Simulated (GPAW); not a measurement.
# wurtzite (GaN)₁₋ₓ(AlN)ₓ at x = 0.25: the N K absorption edge, part 2 of 3

Aim: the N K edge in wurtzite (GaN)₁₋ₓ(AlN)ₓ at x = 0.25, one member of a composition series.

GPAW 26.7.0; X-ray absorption from dipole matrix elements to empty bands, plane-wave PAW LDA.

So far. Step 3 (The field without a hole): The mesh shows a gap of 2.47 eV. The excited electron is kept all the same, so that all members of the series, with or without a gap, are treated alike.

**5. Spectrum with XCH, N atom 2**

The holes are 5.1 Å apart. In GPAW the data set carries the hole's charge, so charge=0 means a charged cell and charge=-1 a neutral one. The excited electron is kept in the cell, where it fills the lowest empty states and screens the hole. After the field has converged, empty bands are computed with the density fixed and the dipole matrix elements are summed.

The absorber has 1 Al at 1.88 Å, 2 Ga at 1.95 Å and 1 Ga at 1.96 Å (distorted tetrahedral).

xas.py

```python
import numpy as np
from ase import Atoms
from ase.parallel import parprint, paropen
from gpaw import GPAW, PW, FermiDirac, Mixer, MixerDif, setup_paths
from gpaw.test import gen
setup_paths.insert(0, '.')
gen('N', name='fch1s', xcname='LDA', corehole=(1, 0, 1), write_xml=True)
from gpaw.mpi import world
world.barrier()

atoms = Atoms('GaNGaNAlNAlNGaNGaNGaNGaN',
    cell=[[6.3395, 0, 0],
     [0, 5.490168, 0],
     [0, 0, 5.13425]],
    scaled_positions=[[0.0044247, 0.9990326, 0.9999932],
     [0.00846, 0.3374256, 0.1177742],
     [0.0036242, 0.334127, 0.5000468],
     [0.0088235, 0.9957152, 0.6180838],
     [0.249807, 0.5027533, 0.99968],
     [0.2503567, 0.8218918, 0.132606],
     [0.2501836, 0.8304669, 0.4997806],
     [0.2496842, 0.5113968, 0.6324582],
     [0.4962554, 0.9990221, 0.9999807],
     [0.4910964, 0.3373119, 0.1177089],
     [0.495496, 0.3339911, 0.4999876],
     [0.4916178, 0.9955006, 0.6179834],
     [0.7497975, 0.4979805, 0.001214],
     [0.7502549, 0.8352737, 0.1202692],
     [0.7502017, 0.8348289, 0.501063],
     [0.7495215, 0.4975663, 0.6206217]],
    pbc=True)
atoms.calc = calc = GPAW(legacy_gpaw=True, mode=PW(500, force_complex_dtype=True), xc='LDA', setups={1: 'fch1s'},
    kpts={'size': (3, 3, 3), 'gamma': True}, occupations=FermiDirac(0.04),
    charge=-1, mixer=Mixer(0.1, 5, 50), maxiter=150,
    convergence={'density': 0.0001, 'eigenstates': 1e-6}, txt='scf.txt')
energy = atoms.get_potential_energy() + calc.get_reference_energy()
ef = calc.get_fermi_level()
out = dict(energy=energy, fermi=ef, forces=atoms.get_forces().tolist())
parprint(f'all-electron energy {energy:.4f} eV, Fermi level {ef:.4f} eV')
ev = np.array([[calc.get_eigenvalues(k, s) for k in range(len(calc.get_ibz_k_points()))] for s in range(calc.get_number_of_spins())])
out['homo'], out['lumo'], out['counts'] = ev[ev < ef].max(), ev[ev > ef].min(), sorted(set((ev < ef).sum((0, 2)).tolist()))
out['filled'] = (ev[:, 0] < ef).sum(1).tolist()

from ase.units import Ha
from gpaw.xas import dipole_matrix_elements
nb = int(calc.get_number_of_electrons() / 2) + 93
top, nb = nb, nb + 8 + nb // 12
nscf = calc.fixed_density(kpts={'size': (4, 4, 5), 'gamma': True}, nbands=nb,
    convergence={'bands': top, 'eigenstates': 5e-3}, maxiter=60, txt='nscf.txt')
cell = atoms.cell.array
ops = [cell.T @ U.T @ np.linalg.inv(cell.T) for U in nscf.wfs.kd.symmetry.op_scc]
filled = [32]  # bands filled in the ground state, by spin
E = np.arange(-6, 30, 0.1)
fwhm = np.interp(E, [4, 25], [0.9, 3.5])
Y, X, zero, highest = 0, 0, 1e9, 1e9
for spin in range(nscf.get_number_of_spins()):
    wfs = nscf.wfs
    mine = wfs.bd.get_slice()  # this rank's bands
    A = dipole_matrix_elements(wfs.setups[1])
    eps = np.zeros((wfs.kd.nibzkpts, nb))
    d = np.zeros((3, A.shape[1], wfs.kd.nibzkpts, nb), complex)
    for kpt in wfs.kpt_u:
        if kpt.s == spin and 1 in kpt.P_ani:
            eps[kpt.k, mine] = kpt.eps_n * Ha
            d[:, :, kpt.k, mine] = (kpt.weight * wfs.nspins / 2) ** 0.5 * np.inner(A, kpt.P_ani[1])
    world.sum(eps)
    world.sum(d)
    T = np.einsum('amkn,bmkn->abkn', d, d.conj()).real
    T = sum(np.einsum('ai,ijkn,bj->abkn', R, T, R) for R in ops) / len(ops)
    empty = np.ones_like(eps, bool) & (np.arange(nb) >= filled[spin])
    zero, highest = min(zero, eps[empty].min()), min(highest, eps[:, top - 1].min())
    lines = [(eps, T, empty)] if spin == 0 else lines + [(eps, T, empty)]
for eps, T, empty in lines:
    f = np.einsum('aakn->akn', T).reshape(3, -1)
    x = eps.ravel() - zero
    w = np.interp(x, E, fwhm) / 2.35482
    g = np.exp(-0.5 * ((E[:, None] - x) / w) ** 2) / (w * (2 * np.pi) ** 0.5)
    Y = Y + (f * empty.ravel()) @ g.T
    X = X + (f * ~empty.ravel()) @ g.T
out.update(E=E.round(2).tolist(), xas=Y.tolist(), xes=X.tolist(), zero=zero, valid=highest - zero, nk=len(eps), nb=nb)
for i in range(0, len(E), 10):
    parprint(f'{E[i]:7.2f}', *(f'{v:10.3e}' for v in Y[:, i]))
import json
with paropen('out.json', 'w') as f:
    json.dump(out, f)
```

On the command line:

```
> OMP_NUM_THREADS=1 mpirun -n 4 gpaw python xas.py
```

Numbers of over 12 decimals in the logs are rounded to 6 here.

The log of the run:

```text
Input parameters:
  charge: -1
  convergence: {density: 0.0001,
                eigenstates: 1e-06}
  kpts: {gamma: True,
         size: (3, 3, 3)}
  maxiter: 150
  mixer: {backend: pulay,
          beta: 0.1,
          method: separate,
          nmaxold: 5,
          weight: 50}
  mode: {ecut: 500.0,
         force_complex_dtype: True,
         name: pw}
  occupations: {fixmagmom: False,
                name: fermi-dirac,
                width: 0.04}
  setups: {1: fch1s}

Initialize ...

[... PAW data sets ...]

Reference energy: -341355.434533  # eV

Spin-paired calculation

[... convergence settings ...]
Symmetries present (total): 1
  [... symmetry matrices ...]

27 k-points: 3 x 3 x 3 Monkhorst-Pack grid
14 k-points in the irreducible part of the Brillouin zone
       k-points in crystal coordinates                weights
   0:     0.00000000    0.00000000    0.00000000          1/27
   1:     0.00000000    0.00000000    0.33333333          2/27
   2:     0.00000000    0.33333333   -0.33333333          2/27
   3:     0.00000000    0.33333333    0.00000000          2/27
   4:     0.00000000    0.33333333    0.33333333          2/27
   5:     0.33333333   -0.33333333   -0.33333333          2/27
   6:     0.33333333   -0.33333333    0.00000000          2/27
   7:     0.33333333   -0.33333333    0.33333333          2/27
   8:     0.33333333    0.00000000   -0.33333333          2/27
   9:     0.33333333    0.00000000    0.00000000          2/27
          ...
  13:     0.33333333    0.33333333    0.33333333          2/27

Wave functions: Plane wave expansion
  Cutoff energy: 500.000 eV
  Number of coefficients (min, max): 4501, 4546
  Pulay-stress correction: 0.000000 eV/Ang^3 (de/decut=0.000000)
  Using FFTW library
  Wavefunction extrapolation:
    Improved wavefunction reuse through dual PAW basis

Occupation numbers: Fermi-Dirac:
  width: 0.0400  # eV

Eigensolver
   Davidson(niter=2)

Densities:
  Coarse grid: 35*30*27 grid
  Fine grid: 70*60*54 grid
  Total Charge: 0.000000

Density mixing:
  Method: separate
  Backend: pulay
  Linear mixing parameter: 0.1
  old densities: 5
  Width of damping distribution: 1.1
  Damping of long wavelength oscillations: 50

[... Hamiltonian set-up ...]
Number of atoms: 16
Number of atomic orbitals: 64
Number of bands in calculation: 43
Number of valence electrons: 65
Bands to converge: occupied

... initialized

Initializing position-dependent things.

Density initialized from atomic densities
Creating initial wave functions:
  43 bands from LCAO basis set

    Ga------Ga------.
   /|  Al           |
  / N       N       |
 *  |           Ga  |
 |  |  Nl     N     |
 |Ga|     Ga        |
 |  .--N--------N---.
 |N/      N   Ga   /
 |/               /
 *---------------*

Atomic positions and initial magnetic moments

Positions:
   0 Ga     0.028050    5.484857    5.134215    ( 0.0000,  0.0000,  0.0000)
   1 N      0.053632    1.852523    0.604682    ( 0.0000,  0.0000,  0.0000)
   2 Ga     0.022976    1.834413    2.567365    ( 0.0000,  0.0000,  0.0000)
   3 N      0.055937    5.466644    3.173397    ( 0.0000,  0.0000,  0.0000)
   4 Al     1.583651    2.760200    5.132607    ( 0.0000,  0.0000,  0.0000)
   5 N      1.587136    4.512324    0.680832    ( 0.0000,  0.0000,  0.0000)
   6 Al     1.586039    4.559403    2.565999    ( 0.0000,  0.0000,  0.0000)
[...]
13 N      4.756241    4.585793    0.617492    ( 0.0000,  0.0000,  0.0000)
  14 Ga     4.755904    4.583351    2.572583    ( 0.0000,  0.0000,  0.0000)
  15 N      4.751592    2.731723    3.186427    ( 0.0000,  0.0000,  0.0000)

Unit cell:
           periodic     x           y           z      points  spacing
  1. axis:    yes    6.339500    0.000000    0.000000    35     0.1811
  2. axis:    yes    0.000000    5.490168    0.000000    30     0.1830
  3. axis:    yes    0.000000    0.000000    5.134250    27     0.1902

  Lengths:   6.339500   5.490168   5.134250
  Angles:   90.000000  90.000000  90.000000

Effective grid spacing dv^(1/3) = 0.1847

iter:   1  -143.232519
iter:   2  -134.910268   -0.95  -0.60
iter:   3  -125.313982   -0.29  -0.70
iter:   4  -125.151439   -1.80  -1.10
iter:   5  -125.046253   -1.86  -1.19
iter:   6  -125.050714   -1.40  -1.58
iter:   7  -124.813576   -1.78  -1.63
iter:   8  -124.802401   -3.34  -2.30
iter:   9  -124.802898c  -3.57  -2.46
iter:  10  -124.799036c  -3.62  -2.44
iter:  11  -124.799017c  -4.45  -2.93
iter:  12  -124.798850c  -4.94  -2.98
iter:  13  -124.798810c  -6.44c -3.07
iter:  14  -124.798742c  -5.31  -3.15
iter:  15  -124.798736c  -6.38c -3.83
iter:  16  -124.798736c  -6.50c -3.91
iter:  17  -124.798734c  -7.06c -4.23c

Converged after 17 iterations.

Dipole moment: (-9.202550, 7.482034, -6.314591) |e|*Ang

Energy contributions relative to reference atoms: (reference = -341355.434533)

Kinetic:       +226.843125
Potential:     -197.927356
External:        +0.000000
XC:            -153.446483
Entropy (-ST):   -0.016607
Local:           -0.259717
SIC:             +0.000000
--------------------------
Free energy:   -124.807037
Extrapolated:  -124.798734

Showing only first 2 kpts
 Kpt  Band  Eigenvalues  Occupancy
  0    30      5.87855    2.00000
  0    31      5.93544    2.00000
  0    32      8.16238    2.00000
  0    33     10.40602    0.00039

  1    30      5.69381    2.00000
  1    31      5.73323    2.00000
  1    32      9.57915    1.99999
[...]
Fermi level: 10.06453

No gap
No difference between direct/indirect transitions

Forces in eV/Ang:
  0 Ga   -0.07105   -1.29751   -0.41159
  1 N     1.03025    0.46159   -0.30003
  2 Ga   -0.06064   -0.01844    1.22865
  3 N     0.05280    0.19938   -0.09491
  4 Al    0.67833    0.33699   -0.22141
  5 N    -0.25248   -0.23317    0.10405
  6 Al    0.17621    0.09031    0.07491
[...]
13 N     0.22094    0.15088    0.04760
 14 Ga   -0.17440    0.04299    0.00006
 15 N     0.18981   -0.07137   -0.06505
Scalar-relativistic atomic LDA calculation for N (Nitrogen, Z=7)
Core hole in 1s state (1s occupation: 1.0)
300 radial gridpoints.
|------------------------------------------------|
|------------------------------------------------|
[... the atom generator's iteration count ...]

Energy contributions:
-------------------------
Kinetic:      +38.530757
XC:            -4.452581
Potential:    -72.816894
-------------------------
Total:        -38.738717

state      eigenvalue         ekin         rmax
-----------------------------------------------
1s^1.0 :   -16.643762    23.347388        0.145
2s^2.0 :    -1.332146     3.154276        0.915
2p^3.0 :    -0.925852     2.958273        0.782
-----------------------------------------------
(units: Bohr and Hartree)

Generating PAW setup
Kinetic energy of the core from tauc = 23.362075
Cutoffs:
rc(s)=1.140
rc(p)=1.000
rc(d)=1.090
rc(vbar)=1.120
rc(comp)=1.090
rc(nct)=1.140

Kinetic energy of the core states: 23.347388
Charge: 1.0
Core electrons: 1.0
Valence electrons: 5.0
Pseudo-core charge: 0.003881
Shape function alpha=8.417
Pseudo-electron charge 4.904142
state    eigenvalue         norm
--------------------------------
2s(2) :    -1.332146     1.098259
*s    :    -0.332146
2p(3) :    -0.925852     0.901248
*p    :     0.074148
*d    :     0.000000
--------------------------------

Diagonalizing with gridspacing h=0.050

state   all-electron     PAW
-------------------------------
2s:      -1.332146    -1.333594
2p:      -0.925852    -0.929974
*d:                   -0.063788
*f:                   -0.013854
-------------------------------
all-electron energy -341480.2333 eV, Fermi level 10.0645 eV
[...]
27.00  9.442e-05  9.196e-05  8.506e-05
  28.00  9.983e-05  9.442e-05  7.413e-05
  29.00  9.471e-05  8.695e-05  5.783e-05
```

Wall time 1.9 min (4 MPI ranks of Arm Neoverse V2, shared host); peak memory 0.48 GiB; 7.6 min of CPU time.

The N K spectrum, N atom 2, excited-electron core hole (neutral cell) (energy from the bottom of the conduction band, which holds the excited electron; intensity scaled to a mean of 1 over the first 20 eV):

```csv
E (eV),isotropic,ε ∥ x,ε ∥ y,ε ∥ z
-2.00,0.00,0.00,0.00,0.00
-1.25,0.00,0.00,0.00,0.00
-0.50,0.00,0.00,0.00,0.00
0.25,0.01,0.02,0.01,0.01
1.00,0.11,0.16,0.11,0.07
1.75,0.45,0.57,0.42,0.37
2.50,1.60,1.38,1.53,1.88
3.25,2.36,1.84,2.26,2.97
4.00,2.31,2.01,2.63,2.30
4.75,2.53,2.10,3.16,2.35
5.50,1.93,1.83,2.03,1.94
6.25,1.67,1.69,1.46,1.84
7.00,1.75,1.89,1.46,1.90
7.75,1.52,1.62,1.24,1.71
8.50,1.05,1.23,0.94,1.00
9.25,0.85,1.05,0.91,0.58
10.00,0.79,0.97,1.00,0.41
10.75,0.81,0.90,1.07,0.46
11.50,0.78,0.82,0.90,0.62
12.25,0.66,0.61,0.63,0.75
13.00,0.50,0.40,0.41,0.69
13.75,0.38,0.29,0.31,0.55
14.50,0.36,0.30,0.31,0.47
15.25,0.41,0.37,0.38,0.49
16.00,0.46,0.42,0.43,0.53
16.75,0.50,0.47,0.46,0.59
17.50,0.58,0.55,0.51,0.66
18.25,0.69,0.70,0.63,0.73
19.00,0.79,0.86,0.76,0.76
19.75,0.86,0.98,0.87,0.75
20.50,0.93,1.06,0.97,0.76
21.25,1.00,1.13,1.06,0.83
22.00,1.03,1.13,1.06,0.89
22.75,0.97,1.04,0.96,0.91
23.50,0.86,0.89,0.80,0.88
24.25,0.74,0.75,0.68,0.80
```

Main maxima below 24 eV (height): 3.3 eV (2.36), 4.6 eV (2.55), 7.1 eV (1.76) and 21.9 eV (1.03). A K edge sees empty p states on the absorber.

The total-energy difference is 403.06 eV. One term is added: -7.76 eV, since the hole is spin-paired here and a spin-polarised one costs that much less in the free atom (computed apart). The photon energy is then 395.30 eV. The functional leaves an error in such absolute values: in the free atom LDA prices this hole 3.5 eV below PBE (computed apart), and PBE is itself good to a few eV.

**6. Cell without a hole, the energy reference**

The absorbing element, whose data set is made anew, changes for the next run, so it gets a reference energy of its own.

scf.py

```python
import numpy as np
from ase import Atoms
from ase.parallel import parprint, paropen
from gpaw import GPAW, PW, FermiDirac, Mixer, MixerDif, setup_paths
from gpaw.test import gen
setup_paths.insert(0, '.')
gen('Ga', name='nch1s', xcname='LDA', corehole=(1, 0, 0), write_xml=True)
from gpaw.mpi import world
world.barrier()

atoms = Atoms('GaNGaNAlNAlNGaNGaNGaNGaN',
    cell=[[6.3395, 0, 0],
     [0, 5.490168, 0],
     [0, 0, 5.13425]],
    scaled_positions=[[0.0044247, 0.9990326, 0.9999932],
     [0.00846, 0.3374256, 0.1177742],
     [0.0036242, 0.334127, 0.5000468],
     [0.0088235, 0.9957152, 0.6180838],
     [0.249807, 0.5027533, 0.99968],
     [0.2503567, 0.8218918, 0.132606],
     [0.2501836, 0.8304669, 0.4997806],
     [0.2496842, 0.5113968, 0.6324582],
     [0.4962554, 0.9990221, 0.9999807],
     [0.4910964, 0.3373119, 0.1177089],
     [0.495496, 0.3339911, 0.4999876],
     [0.4916178, 0.9955006, 0.6179834],
     [0.7497975, 0.4979805, 0.001214],
     [0.7502549, 0.8352737, 0.1202692],
     [0.7502017, 0.8348289, 0.501063],
     [0.7495215, 0.4975663, 0.6206217]],
    pbc=True)
atoms.calc = calc = GPAW(legacy_gpaw=True, mode=PW(500, force_complex_dtype=True), xc='LDA', setups={0: 'nch1s'},
    kpts={'size': (3, 3, 3), 'gamma': True}, occupations=FermiDirac(0.02),
    charge=0, mixer=Mixer(0.1, 5, 50), maxiter=150,
    convergence={'density': 0.0001, 'eigenstates': 1e-6}, txt='scf.txt')
energy = atoms.get_potential_energy() + calc.get_reference_energy()
ef = calc.get_fermi_level()
out = dict(energy=energy, fermi=ef, forces=atoms.get_forces().tolist())
parprint(f'all-electron energy {energy:.4f} eV, Fermi level {ef:.4f} eV')
ev = np.array([[calc.get_eigenvalues(k, s) for k in range(len(calc.get_ibz_k_points()))] for s in range(calc.get_number_of_spins())])
out['homo'], out['lumo'], out['counts'] = ev[ev < ef].max(), ev[ev > ef].min(), sorted(set((ev < ef).sum((0, 2)).tolist()))
out['filled'] = (ev[:, 0] < ef).sum(1).tolist()
import json
with paropen('out.json', 'w') as f:
    json.dump(out, f)
```

On the command line:

```
> OMP_NUM_THREADS=1 mpirun -n 4 gpaw python scf.py
```

The log of the run:

```text
Input parameters:
  convergence: {density: 0.0001,
                eigenstates: 1e-06}
  kpts: {gamma: True,
         size: (3, 3, 3)}
  maxiter: 150
  mixer: {backend: pulay,
          beta: 0.1,
          method: separate,
          nmaxold: 5,
          weight: 50}
  mode: {ecut: 500.0,
         force_complex_dtype: True,
         name: pw}
  occupations: {fixmagmom: False,
                name: fermi-dirac,
[...]
4s(2) :    -0.336865     1.140380
*s    :     0.663135
4p(1) :    -0.100461     1.012264
*p    :     0.899539
*d    :     0.000000
--------------------------------

Diagonalizing with gridspacing h=0.050

state   all-electron     PAW
-------------------------------
4s:      -0.336865    -0.337024
4p:      -0.100461    -0.100552
*d:                    0.030615
*f:                    0.065359
-------------------------------
all-electron energy -341883.2917 eV, Fermi level 6.5990 eV
[key lines of the parts left out:]
Converged after 17 iterations.
Dipole moment: (-8.617182, 7.558242, -6.235529) |e|*Ang
Free energy:   -111.116885
Fermi level: 6.59896
```

Wall time 22 s (4 MPI ranks); peak memory 0.27 GiB; 88 s of CPU time.

Reference energy: -341883.292 eV with the cores included.

[end of part 2 of 3]

[Banner, clock and machine lines of the logs are left out without a mark of their own.]

[Logs are printed without paths, hosts, clocks, repeated set-up lines and the standing remarks that a program may print on its own settings, such as how far it seeks lower states.]

[Hosts, paths, dates, database ids (printed as entryN), source tags and the programs' standing remarks are cut or masked in the printed files.]

[Lists of maxima count a maximum above −3 eV only where it reaches 4 % of the highest in the window and stands out from its surroundings by 2 % of it (1.5 % where it reaches 55 %); shoulders and weaker maxima are passed over, and of the rest the first, up to two pre-edge ones and the few strongest are named.]
